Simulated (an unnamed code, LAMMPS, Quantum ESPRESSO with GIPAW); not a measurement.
# From local structure to NMR parameters in Si4Al2Ba4O15

The model is an aluminosilicate glass of 25 atoms, Si4Al2Ba4O15, relaxed by DFT.

```
Si Al Ba O
1.0
     7.23551    0.04473    0.55424
     0.04473    7.17367   -0.21647
     0.55424   -0.21647    7.76517
Si Al Ba O
4 2 4 15
Direct
  0.76902 0.16267 0.64297
  0.50595 0.87429 0.10403
  0.32262 0.59781 0.86053
  0.97034 0.36757 0.34669
  0.41790 0.19892 0.91487
  0.00866 0.32885 0.93867
  0.77430 0.65590 0.70924
  0.45739 0.43735 0.32369
  0.00101 0.87784 0.18716
  0.25234 0.95962 0.57755
  0.09593 0.56110 0.89870
  0.84495 0.29328 0.79603
  0.71648 0.79966 0.03547
  0.35625 0.80274 0.96295
  0.14652 0.23798 0.37663
  0.77185 0.30601 0.47939
  0.41468 0.80128 0.29009
  0.48908 0.10343 0.09811
  0.18494 0.15782 0.88886
  0.88424 0.97152 0.57972
  0.43441 0.44383 0.95786
  0.90417 0.31834 0.15568
  0.99454 0.58997 0.38700
  0.40507 0.61305 0.65734
  0.54706 0.12194 0.70925
```

Atoms are numbered through the whole cell, in this order.

| atom | surroundings | further | mean bond (Å) | bridge angle (°) |
| --- | --- | --- | --- | --- |
| Ba7 | Ba[8] | - | 2.875 | - |
| Ba8 | Ba[7] | - | 2.885 | - |
| Ba9 | Ba[9] | - | 3.037 | - |
| Ba10 | Ba[6] | - | 2.721 | - |
| O11 | bridging Al-O-Si | near 2 Ba | 1.736 | 121 |
| O12 | bridging Al-O-Si | near 1 Ba | 1.695 | 149 |
| O13 | non-bridging Si-O | near 2 Ba | 1.618 | - |
| O14 | bridging Si-O-Si | near 1 Ba | 1.694 | 133 |
| O15 | non-bridging Si-O | near 3 Ba | 1.626 | - |
| O16 | bridging Si-O-Si | near 2 Ba | 1.701 | 124 |
| O17 | non-bridging Si-O | near 3 Ba | 1.620 | - |
| O18 | bridging Al-O-Si | near 1 Ba | 1.705 | 119 |
| O19 | bridging Al-O-Al | near 2 Ba | 1.754 | 123 |
| O20 | non-bridging Si-O | near 3 Ba | 1.613 | - |
| O21 | bridging Al-O-Si | near 2 Ba | 1.713 | 123 |
| O22 | bridging Al-O-Si | near 2 Ba | 1.702 | 135 |
| O23 | non-bridging Si-O | near 2 Ba | 1.625 | - |
| O24 | non-bridging Si-O | near 3 Ba | 1.618 | - |
| O25 | bridging Al-O-Si | near 1 Ba | 1.720 | 126 |

Q: Estimate the NMR parameters of these atoms (PBE; GIPAW shieldings, PAW field gradients).

σ_iso holds no macroscopic shape term. C_Q is for 137Ba and 17O.

| atom | σ_iso (ppm) | span (ppm) | C_Q (MHz) | η_Q |
| --- | --- | --- | --- | --- |
| Ba7 | 5004 | 177 | 59.1 | 0.19 |
| Ba8 | 5180 | 317 | -51.2 | 0.24 |
| Ba9 | 5224 | 305 | 41.2 | 0.21 |
| Ba10 | 5004 | 317 | 90.5 | 0.65 |
| O11 | 176.4 | 38.8 | -3.45 | 0.65 |
| O12 | 179.4 | 27.7 | -4.39 | 0.20 |
| O13 | 56.9 | 149.4 | -2.85 | 0.28 |
| O14 | 153.6 | 41.5 | -4.95 | 0.35 |
| O15 | 67.3 | 108.4 | -2.93 | 0.20 |
| O16 | 153.5 | 28.2 | -4.31 | 0.66 |
| O17 | 56.7 | 108.0 | -2.53 | 0.08 |
| O18 | 178.0 | 60.2 | -3.54 | 0.84 |
| O19 | 162.3 | 78.9 | -1.84 | 0.56 |
| O20 | 68.6 | 92.5 | -2.96 | 0.42 |
| O21 | 162.3 | 49.2 | -3.30 | 0.47 |
| O22 | 186.7 | 51.9 | -3.69 | 0.21 |
| O23 | 73.8 | 113.1 | -2.61 | 0.16 |
| O24 | 73.1 | 45.5 | -2.87 | 0.19 |
| O25 | 173.6 | 77.4 | -3.61 | 0.41 |

Non-bridging oxygens have smaller couplings than bridging ones (mean P_Q 2.8 against 3.8 MHz), as their bonds to the modifiers are more ionic. Al-O-Si bridges have a mean P_Q of 3.8 MHz and Si-O-Si bridges 4.8 MHz, the drop that parts them in ¹⁷O MQMAS. A cell this small, quenched at 50 K/ps, samples local units but gives no reliable shares of them. Strain and the lack of motion tend to raise the couplings of tetrahedral and modifier sites above measured ones. In tests on four oxide crystals this set-up gave field gradients 4 to 9 % above those of a second PAW code at oxygen, and 6 % below at Al in corundum. Spin-orbit coupling is missing, which matters for the heavy atoms and their light neighbours. Semilocal functionals place the empty d states of Ba too low, which deshields neighbouring O and F too much. The k mesh (2×2×2, shifted) is coarse and was not converged for this cell.

Simulated data, not a measurement (program: the unnamed code and Quantum ESPRESSO with GIPAW).

Measured cost of this study's runs, whether or not they are used above (PBE, Ba4Al2Si4O15, 25 atoms, k-mesh 2×2×2), on shared hosts:

| program | run | cutoff | hardware | wall time |
| --- | --- | --- | --- | --- |
| unnamed code | SCF and fields at the nuclei | 420 eV | 4 threads of Arm Neoverse V1 | 11 s |

Each time is that of one step. Some steps read the files of earlier runs, which need not all be listed here.

[Logs are printed without paths, hosts, clocks, repeated set-up lines and the standing remarks that a program may print on its own settings, such as how far it seeks lower states.]

[Hosts, paths, dates, database ids (printed as entryN), source tags and the programs' standing remarks are cut or masked in the printed files.]

[Where a shifted k mesh is named, it is that of the shielding runs; field gradients and relaxations by the unnamed code can have run on the unshifted mesh.]

[This study's Quantum ESPRESSO runs used a patched development version (8.0dev).]
